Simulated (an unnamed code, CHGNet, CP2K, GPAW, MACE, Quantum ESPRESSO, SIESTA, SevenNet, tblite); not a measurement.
**The unslipped end of a generalised stacking fault on (110) of a KCl-RbCl solid solution (80 atoms) in CP2K**

How do the settings of CP2K change the result for the unslipped end of a generalised stacking fault on (110) of a KCl-RbCl solid solution (80 atoms)? A plane-wave run serves as the yardstick.

Calculated with CP2K 2026.2; the method is named at each step.

### Step 1. The starting structure

The cell holds 80 atoms: 13 Rb, 40 Cl and 27 K. Its edges and angles: a = 7.339 Å, b = 10.379 Å, c = 26.049 Å, α = 90.0°, β = 90.0°, γ = 90.0°. CsCl-type KCl lattice (a = 3.6697 Å, the value set for the mixture), cell with z along [110], 2 x 2 x 5 periods; the third cell vector is tilted by 0.000 of [001] and lengthened by 0.1 Å, so the stacking has no slip; displaced by a Gaussian of 0.01 Å; 13 of 40 K sites given to Rb at random (lattice constant by Vegard's rule between KCl and RbCl). Then every atom was moved at random, 0.03 Å r.m.s. a Cartesian component. The structure's axis is c.

The yardstick, on the same geometry:

| Property | Result |
| --- | --- |
| method | Kohn-Sham DFT, PBE, SSSP efficiency 1.3.0 pseudopotentials, plane waves (Quantum ESPRESSO 7.5); sssp-pbe-1.3.0-efficiency, cutoffs 45/360 Ry, Γ point |
| r.m.s. force component | 0.1329 eV/Å |
| longest force | 0.5355 eV/Å |
| pressure | 5.386 GPa |
| gap (highest filled to lowest empty level) | 5.506 eV |
| time | 11 min on 4 MPI ranks of Arm Neoverse V1, shared host |
| CPU time | 44 min |

### Step 2. PBE, DZVP-MOLOPT-SR, 600/50 Ry, diagonalisation

Method: Kohn-Sham DFT, PBE, GTH-PBE pseudopotentials, Gaussian and plane waves, DZVP-MOLOPT-SR-GTH, diagonalisation.

The input, input.inp:

```
&GLOBAL
  PROJECT cell
  RUN_TYPE ENERGY_FORCE
  PRINT_LEVEL LOW
&END GLOBAL
&FORCE_EVAL
  METHOD QS
  STRESS_TENSOR ANALYTICAL
  &DFT
    BASIS_SET_FILE_NAME BASIS_MOLOPT
    POTENTIAL_FILE_NAME GTH_POTENTIALS
    &MGRID
      CUTOFF 600
      REL_CUTOFF 50
      NGRIDS 5
    &END MGRID
    &QS
      EPS_DEFAULT 1.0E-12
    &END QS
    &SCF
      SCF_GUESS ATOMIC
      EPS_SCF 1.0E-06
      MAX_SCF 200
      ADDED_MOS 52
      &DIAGONALIZATION
        ALGORITHM STANDARD
      &END DIAGONALIZATION
      &SMEAR ON
        METHOD FERMI_DIRAC
        ELECTRONIC_TEMPERATURE [K] 580
      &END SMEAR
      &MIXING
        METHOD BROYDEN_MIXING
        ALPHA 0.15
        NBROYDEN 8
      &END MIXING
      &PRINT
        &RESTART OFF
        &END RESTART
      &END PRINT
    &END SCF
    &XC
      &XC_FUNCTIONAL PBE
      &END XC_FUNCTIONAL
    &END XC
    &PRINT
      &MULLIKEN ON
      &END MULLIKEN
      &HIRSHFELD ON
        SHAPE_FUNCTION DENSITY
      &END HIRSHFELD
      &MO ON
        EIGENVALUES T
        OCCUPATION_NUMBERS T
        MO_INDEX_RANGE 309 332
        &EACH
          QS_SCF 0
        &END EACH
        ADD_LAST NUMERIC
      &END MO
    &END PRINT
  &END DFT
  &SUBSYS
    &CELL
      A 7.33940 0.00000 0.00000
      B 0.00000 10.37948 0.00000
      C 0.00000 0.00000 26.04870
    &END CELL
    &TOPOLOGY
      COORD_FILE_NAME structure.xyz
      COORD_FILE_FORMAT XYZ
    &END TOPOLOGY
    &KIND Rb
      BASIS_SET DZVP-MOLOPT-SR-GTH-q9
      POTENTIAL GTH-PBE-q9
    &END KIND
    &KIND Cl
      BASIS_SET DZVP-MOLOPT-SR-GTH-q7
      POTENTIAL GTH-PBE-q7
    &END KIND
    &KIND K
      BASIS_SET DZVP-MOLOPT-SR-GTH-q9
      POTENTIAL GTH-PBE-q9
    &END KIND
  &END SUBSYS
  &PRINT
    &FORCES ON
    &END FORCES
    &STRESS_TENSOR ON
    &END STRESS_TENSOR
  &END PRINT
&END FORCE_EVAL
```

The input, structure.xyz:

```xyz
80

Rb 0.06539 0.01495 25.92497
Cl 1.83698 0.02439 2.56111
K 3.64687 0.02429 25.89814
Cl 5.53552 10.36869 2.61112
K 7.32112 5.20323 25.90726
Cl 1.79133 5.16109 2.55303
K 3.57267 5.19317 25.93018
Cl 5.51827 5.15891 2.57543
K 7.33089 2.57619 2.55355
Cl 1.87720 2.57037 5.18812
Rb 3.68276 2.58792 2.62701
Cl 5.50374 2.54619 5.15165
K 7.30674 10.36796 5.17327
Cl 1.82964 0.05387 7.74402
Rb 3.69091 0.01505 5.20609
Cl 5.47637 10.37242 7.77788
K 0.01945 7.74548 2.66504
Cl 1.81210 7.80402 5.21886
K 3.67374 7.85758 2.59002
Cl 5.53405 7.82685 5.19776
K 7.33147 5.24787 5.18083
Cl 1.85885 5.21226 7.79638
K 3.66838 5.23261 5.15374
Cl 5.55306 5.20230 7.85316
K 7.32237 2.53623 7.86983
Cl 1.86157 2.64832 10.35097
K 3.73854 2.61532 7.80836
Cl 5.47218 2.63525 10.40385
Rb 7.30571 10.33163 10.36738
Cl 1.86340 0.07131 12.97408
Rb 3.61282 0.02066 10.38223
Cl 5.50477 10.35623 12.96157
K 7.30652 7.81139 7.77111
Cl 1.75081 7.79727 10.38067
Rb 3.69509 7.71766 7.80237
Cl 5.52716 7.80506 10.35149
K 0.04316 5.21745 10.40072
Cl 1.79074 5.21133 12.93214
K 3.71352 5.16763 10.39604
Cl 5.46917 5.15009 12.92510
Rb 7.29580 2.58636 12.97850
Cl 1.87023 2.56954 15.58103
K 3.65341 2.64210 12.93683
Cl 5.50088 2.63172 15.53727
K 0.04851 10.28741 15.56618
Cl 1.84028 0.01899 18.17861
K 3.62713 0.04432 15.55811
Cl 5.51270 10.37657 18.16558
K 7.30094 7.77247 12.98163
Cl 1.87045 7.78679 15.54925
K 3.67748 7.79302 12.99023
Cl 5.52576 7.78523 15.60421
K 7.30072 5.14729 15.53284
Cl 1.82068 5.16649 18.10932
Rb 3.69025 5.18372 15.53388
Cl 5.55541 5.20697 18.15516
[... 20 atom lines left out ...]
K 7.31063 7.79893 23.32791
Cl 1.84006 7.80537 25.92653
Rb 3.71175 7.76053 23.31489
Cl 5.51204 7.77298 25.86454
```

Run with:

```
$ OMP_NUM_THREADS=2 cp2k.psmp -i input.inp > output.txt
```

Numbers of over 12 decimals in the logs are rounded to 6 here.

Output:

```text
CP2K| version string:                                       CP2K version 2026.2
 CP2K| Input file name                                                 input.inp
 GLOBAL| Basis set file name                                        BASIS_MOLOPT
 GLOBAL| Potential file name                                      GTH_POTENTIALS
 GLOBAL| Run type                                                   ENERGY_FORCE
 GLOBAL| Total number of message passing processes                             1
 GLOBAL| Number of threads for this process                                    2
 TOTAL NUMBERS AND MAXIMUM NUMBERS
  Total number of            - Atomic kinds:                                   3
                             - Atoms:                                         80
                             - Shell sets:                                    80
                             - Shells:                                       440
                             - Primitive Cartesian functions:                413
                             - Cartesian basis functions:                   1160
                             - Spherical basis functions:                   1080
  Maximum angular momentum of- Orbital basis functions:                        2
                             - Local part of the GTH pseudopotential:          2
                             - Non-local part of the GTH pseudopotential:      3
 SCF PARAMETERS         Density guess:                                    ATOMIC
                        max_scf:                                             200
                        eps_scf:                                        1.00E-06
                        added MOs                                        52    0
                        Mixing method:                            BROYDEN_MIXING
                                                charge density mixing in g-space
                        Smear method:                                FERMI_DIRAC
                        Electronic temperature [K]:                        580.0
                        Electronic temperature [a.u.]:                  1.84E-03
                        Accuracy threshold:                             1.00E-10
 Extrapolation method: initial_guess
 Number of electrons:                                                        640
 Number of occupied orbitals:                                                320
 Number of molecular orbitals:                                               372
 Number of orbital functions:                                               1080
 Number of independent orbital functions:                                   1080
 SCF WAVEFUNCTION OPTIMIZATION
  Step     Update method      Convergence         Total energy    Change
     1 NoMix/Diag. 0.15E+00     0.93835173     -1684.0930523317 -1.68E+03
     2 Broy./Diag. 0.15E+00     0.02673759     -1658.0642624138  2.60E+01
     3 Broy./Diag. 0.15E+00     0.08251597     -1670.7409365573 -1.27E+01
     4 Broy./Diag. 0.15E+00     0.00207331     -1679.6840726899 -8.94E+00
[...]
20 Broy./Diag. 0.15E+00     0.00000127     -1680.3104048935  3.94E-06
    21 Broy./Diag. 0.15E+00     0.00000043     -1680.3104413557 -3.65E-05
  *** SCF run converged in    21 steps ***
  Electronic density on regular grids:       -640.0000000000        0.0000000000
  Core density on regular grids:              639.9999999995       -0.0000000005
  Total charge density on r-space grids:       -0.0000000005
  Total charge density g-space grids:          -0.0000000005
  Overlap energy of the core charge distribution:               0.000000
  Self energy of the core charge distribution:              -3497.119936
  Core Hamiltonian energy:                                    816.672867
  Hartree energy:                                            1286.932179
  Exchange-correlation energy:                               -286.795551
  Electronic entropic energy:                                  -0.000000
  Fermi energy:                                                 0.236228
  Total energy:                                             -1680.310441
  Total energy (extrapolated to T->0):                      -1680.310441
 MO| EIGENVALUES AND OCCUPATION NUMBERS
 MO|
 MO|  Index      Eigenvalue [a.u.]        Eigenvalue [eV]             Occupation
 MO|    309               0.083426               2.270149               2.000000
 MO|    310               0.084226               2.291894               2.000000
 MO|    311               0.084606               2.302251               2.000000
[...]
MO|    331               0.328464               8.937970               0.000000
 MO|    332               0.329210               8.958252               0.000000
 MO| Sum:                                                             640.000000
 MO| E(Fermi):            0.236228 a.u.          6.428086 eV
 MO| Band gap:            0.202684 a.u.          5.515303 eV
 !-----------------------------------------------------------------------------!
                     Mulliken Population Analysis
 #  Atom  Element  Kind  Atomic population                           Net charge
       1     Rb       1          8.550302                              0.449698
       2     Cl       2          7.526721                             -0.526721
       3     K        3          8.432962                              0.567038
[...]
79     Rb       1          8.525598                              0.474402
      80     Cl       2          7.532077                             -0.532077
 # Total charge                            640.000000                 -0.000000
 !-----------------------------------------------------------------------------!
 !-----------------------------------------------------------------------------!
                           Hirshfeld Charges
  #Atom  Element  Kind  Ref Charge     Population                    Net charge
      1       Rb     1       9.000          8.753                         0.247
      2       Cl     2       7.000          7.234                        -0.234
      3       K      3       9.000          8.762                         0.238
[...]
79       Rb     1       9.000          8.762                         0.238
     80       Cl     2       7.000          7.241                        -0.241
  Total Charge                                                            0.000
 !-----------------------------------------------------------------------------!
 ENERGY| Total FORCE_EVAL ( QS ) energy [hartree]          -1680.310450
 FORCES| Atomic forces [hartree/bohr]
 FORCES|   Atom     x               y               z               |f|
 FORCES|      1 -4.24998747E-03 -1.01150856E-03  2.41827199E-03   4.99335383E-03
 FORCES|      2 -1.53809151E-03 -3.99802001E-03 -1.40625764E-03   4.50859735E-03
 FORCES|      3  2.49979804E-03 -3.72217299E-04  1.88725542E-03   3.15424618E-03
[...]
FORCES|     79 -3.52248138E-03  4.11411429E-04  1.13682304E-03   3.72417791E-03
 FORCES|     80 -4.24967294E-05 -1.22885367E-03  8.32287283E-03   8.41320982E-03
 FORCES| Sum    -1.26083709E-05 -2.42576405E-06 -3.50362855E-06
 FORCES| Total atomic force                                       1.33090481E-05
 STRESS| Analytical stress tensor [bar]
 STRESS|                        x                   y                   z
 STRESS|      x        7.45794002401E+04   4.05205807648E+01   2.41154397881E+02
 STRESS|      y        4.05205807648E+01   5.11839575024E+04  -8.96317347066E+01
 STRESS|      z        2.41154397881E+02  -8.96317347066E+01   4.71384927528E+04
 STRESS| 1/3 Trace                                             5.76339501651E+04
```

Banners, paths, timers and routine set-up lines are dropped from the logs unmarked, and long logs keep their key lines alone; longer cuts are marked.

Compared with the plane-wave run:

```
r.m.s. force component                           : 0.1425 eV/Å
r.m.s. difference of force components            : 10.03 meV/Å
longest difference of force vectors              : 36.24 meV/Å
force difference over r.m.s. force               : 7.546 %
slope of forces against the reference's          : 1.072
correlation of force components                  : 0.9998
gap (highest filled to lowest empty level) : 5.515 eV
gap difference                                   : 0.0093 eV
pressure                                         : 5.763 GPa
pressure difference                              : 0.3774 GPa
```

Length of the force difference by element (eV/Å):

```
element  atoms   mean   most
     Cl     40  0.017  0.035
      K     27  0.012  0.026
     Rb     13  0.018  0.036
```

Levels nearest the highest filled one (eV from it): -0.20, -0.18, -0.17, -0.15, -0.14, -0.12, -0.11, -0.09, -0.08, -0.08, -0.06, 0.00, 5.52, 6.00, 6.09, 6.11, 6.20, 6.24, 6.24, 6.29, 6.36, 6.38, 6.47, 6.49.

Local excerpt of 9 atoms (numbers count through the whole input) about Cl68, picked at random; x, y, z are measured from there.

```
atom      x      y      z  distance (Å)  bonds  Hirshfeld charge (e)      Fx      Fy  Fz (eV/Å)
Cl68   0.00   0.00   0.00          0.00      8                 -0.23   0.054   0.225     -0.089
Rb79  -1.78   0.00   2.56          3.12      8                  0.24  -0.181   0.021      0.058
 K67  -1.84   0.03  -2.53          3.13      8                  0.23   0.017  -0.006     -0.105
 K77   1.82   0.03   2.57          3.15      8                  0.23   0.096  -0.029      0.021
Rb69   1.85  -2.57   0.00          3.17      8                  0.24  -0.059   0.004     -0.052
 K63  -1.78   2.64  -0.02          3.19      8                  0.22  -0.036  -0.042      0.032
Rb71  -1.86  -2.59   0.02          3.19      8                  0.25   0.173   0.028     -0.207
 K61   1.85   2.61   0.02          3.20      8                  0.23   0.027  -0.025     -0.039
Rb65   1.83   0.03  -2.68          3.25      8                  0.23   0.141  -0.007      0.331
```

Forces lie 7.5 % from the reference's.

### Step 3. PBE, TZV2P-UZH, 600/50 Ry, diagonalisation

Method: Kohn-Sham DFT, PBE, GTH-PBE pseudopotentials, Gaussian and plane waves, TZV2P-MOLOPT (UZH set), diagonalisation.

input.inp, as its differences from that of step 2:

```diff
@@ -9,4 +9,4 @@
   &DFT
-    BASIS_SET_FILE_NAME BASIS_MOLOPT
-    POTENTIAL_FILE_NAME GTH_POTENTIALS
+    BASIS_SET_FILE_NAME BASIS_MOLOPT_UZH
+    POTENTIAL_FILE_NAME POTENTIAL_UZH
     &MGRID
@@ -68,8 +68,32 @@
     &END CELL
-    &TOPOLOGY
-      COORD_FILE_NAME structure.xyz
-      COORD_FILE_FORMAT XYZ
-    &END TOPOLOGY
+    &COORD
+      SCALED
+      Rb 0.00891 0.00144 0.99525
+      Cl 0.25029 0.00235 0.09832
+      K 0.49689 0.00234 0.99422
+      Cl 0.75422 0.99896 0.10024
+      K 0.99751 0.50130 0.99457
+      Cl 0.24407 0.49724 0.09801
+      K 0.48678 0.50033 0.99545
+      Cl 0.75187 0.49703 0.09887
+      K 0.99884 0.24820 0.09803
+      Cl 0.25577 0.24764 0.19917
+      Rb 0.50178 0.24933 0.10085
+      Cl 0.74989 0.24531 0.19777
+      K 0.99555 0.99889 0.19860
+      Cl 0.24929 0.00519 0.29729
+      Rb 0.50289 0.00145 0.19986
+      Cl 0.74616 0.99932 0.29859
+      K 0.00265 0.74623 0.10231
+      Cl 0.24690 0.75187 0.20035
+      K 0.50055 0.75703 0.09943
+      Cl 0.75402 0.75407 0.19954
+[... 56 atom lines left out ...]
+      K 0.99608 0.75138 0.89555
+      Cl 0.25071 0.75200 0.99531
+      Rb 0.50573 0.74768 0.89505
+      Cl 0.75102 0.74888 0.99293
+    &END COORD
     &KIND Rb
-      BASIS_SET DZVP-MOLOPT-SR-GTH-q9
+      BASIS_SET TZV2P-MOLOPT-PBE-GTH-q9
       POTENTIAL GTH-PBE-q9
@@ -77,3 +101,3 @@
     &KIND Cl
-      BASIS_SET DZVP-MOLOPT-SR-GTH-q7
+      BASIS_SET TZV2P-MOLOPT-PBE-GTH-q7
       POTENTIAL GTH-PBE-q7
@@ -81,3 +105,3 @@
     &KIND K
-      BASIS_SET DZVP-MOLOPT-SR-GTH-q9
+      BASIS_SET TZV2P-MOLOPT-PBE-GTH-q9
       POTENTIAL GTH-PBE-q9
```

Output:

```text
CP2K| version string:                                       CP2K version 2026.2
 CP2K| Input file name                                                 input.inp
 GLOBAL| Basis set file name                                    BASIS_MOLOPT_UZH
 GLOBAL| Potential file name                                       POTENTIAL_UZH
 GLOBAL| Run type                                                   ENERGY_FORCE
 GLOBAL| Total number of message passing processes                             1
 GLOBAL| Number of threads for this process                                    2
 TOTAL NUMBERS AND MAXIMUM NUMBERS
  Total number of            - Atomic kinds:                                   3
                             - Atoms:                                         80
[... lines left out ...]
                        Smear method:                                FERMI_DIRAC
[... lines left out ...]
 Number of electrons:                                                        640
[... lines left out ...]
  Step     Update method    Convergence         Total energy    Change
[... lines left out ...]
  *** SCF run converged in    21 steps ***
[... lines left out ...]
  Fermi energy:                                                 0.235151
  Total energy:                                             -1680.062398
  Total energy (extrapolated to T->0):                      -1680.062398
[... lines left out ...]
 MO| E(Fermi):            0.235151 a.u.          6.398784 eV
[... lines left out ...]
 !-----------------------------------------------------------------------------!
 !-----------------------------------------------------------------------------!
                           Hirshfeld Charges
  #Atom  Element  Kind  Ref Charge     Population                    Net charge
      1       Rb     1       9.000          8.751                         0.249
      2       Cl     2       7.000          7.242                        -0.242
      3       K      3       9.000          8.753                         0.247
[...]
79       Rb     1       9.000          8.758                         0.242
     80       Cl     2       7.000          7.248                        -0.248
  Total Charge                                                           -0.000
 !-----------------------------------------------------------------------------!
 ENERGY| Total FORCE_EVAL ( QS ) energy [hartree]          -1680.062429
 FORCES| Atomic forces [hartree/bohr]
 FORCES|   Atom     x               y               z               |f|
 FORCES|      1 -4.13465966E-03 -9.54748623E-04  2.32800580E-03   4.84009984E-03
 FORCES|      2 -1.53309072E-03 -3.95817973E-03 -1.40925631E-03   4.47253365E-03
 FORCES|      3  2.42438852E-03 -3.39758763E-04  1.78526452E-03   3.02989523E-03
[...]
FORCES|     79 -3.41823353E-03  3.98317840E-04  1.10349570E-03   3.61395632E-03
 FORCES|     80 -2.51084370E-05 -1.26521361E-03  8.19769507E-03   8.29479357E-03
 FORCES| Sum    -1.67133436E-05 -3.80898476E-06 -1.59365359E-05
 FORCES| Total atomic force                                       2.34054993E-05
 STRESS| Analytical stress tensor [bar]
 STRESS|                        x                   y                   z
 STRESS|      x        7.30593028243E+04   3.79863370564E+01   2.34086509206E+02
 STRESS|      y        3.79863370564E+01   5.05218204849E+04  -6.92358470021E+01
 STRESS|      z        2.34086509206E+02  -6.92358470021E+01   4.65985154618E+04
 STRESS| 1/3 Trace                                             5.67265462570E+04
```

Numbers from this run, and their distance from the reference:

| Item | Value |
| --- | --- |
| r.m.s. force component | 0.14 eV/Å |
| r.m.s. difference of force components | 7.814 meV/Å |
| longest difference of force vectors | 28.03 meV/Å |
| force difference over r.m.s. force | 5.879 % |
| slope of forces against the reference's | 1.053 |
| correlation of force components | 0.9997 |
| gap (highest filled to lowest empty level) | 5.491 eV |
| gap difference | -0.0149 eV |
| pressure | 5.673 GPa |
| pressure difference | 0.2867 GPa |

Against the first run (7.5 %), the force difference from the reference is 5.9 %, with 2080 basis functions against 1080; this set comes with other potentials too, so the change isn't the basis's alone.

(Continued in part 2 of 2.)

[Also dropped from logs without a mark: logging warnings of Python, and SIESTA's first energy breakdown and zero terms.]

[Logs are printed without paths, hosts, clocks, repeated set-up lines and the standing remarks that a program may print on its own settings, such as how far it seeks lower states.]

[Hosts, paths, dates, database ids (printed as entryN), source tags and the programs' standing remarks are cut or masked in the printed files.]
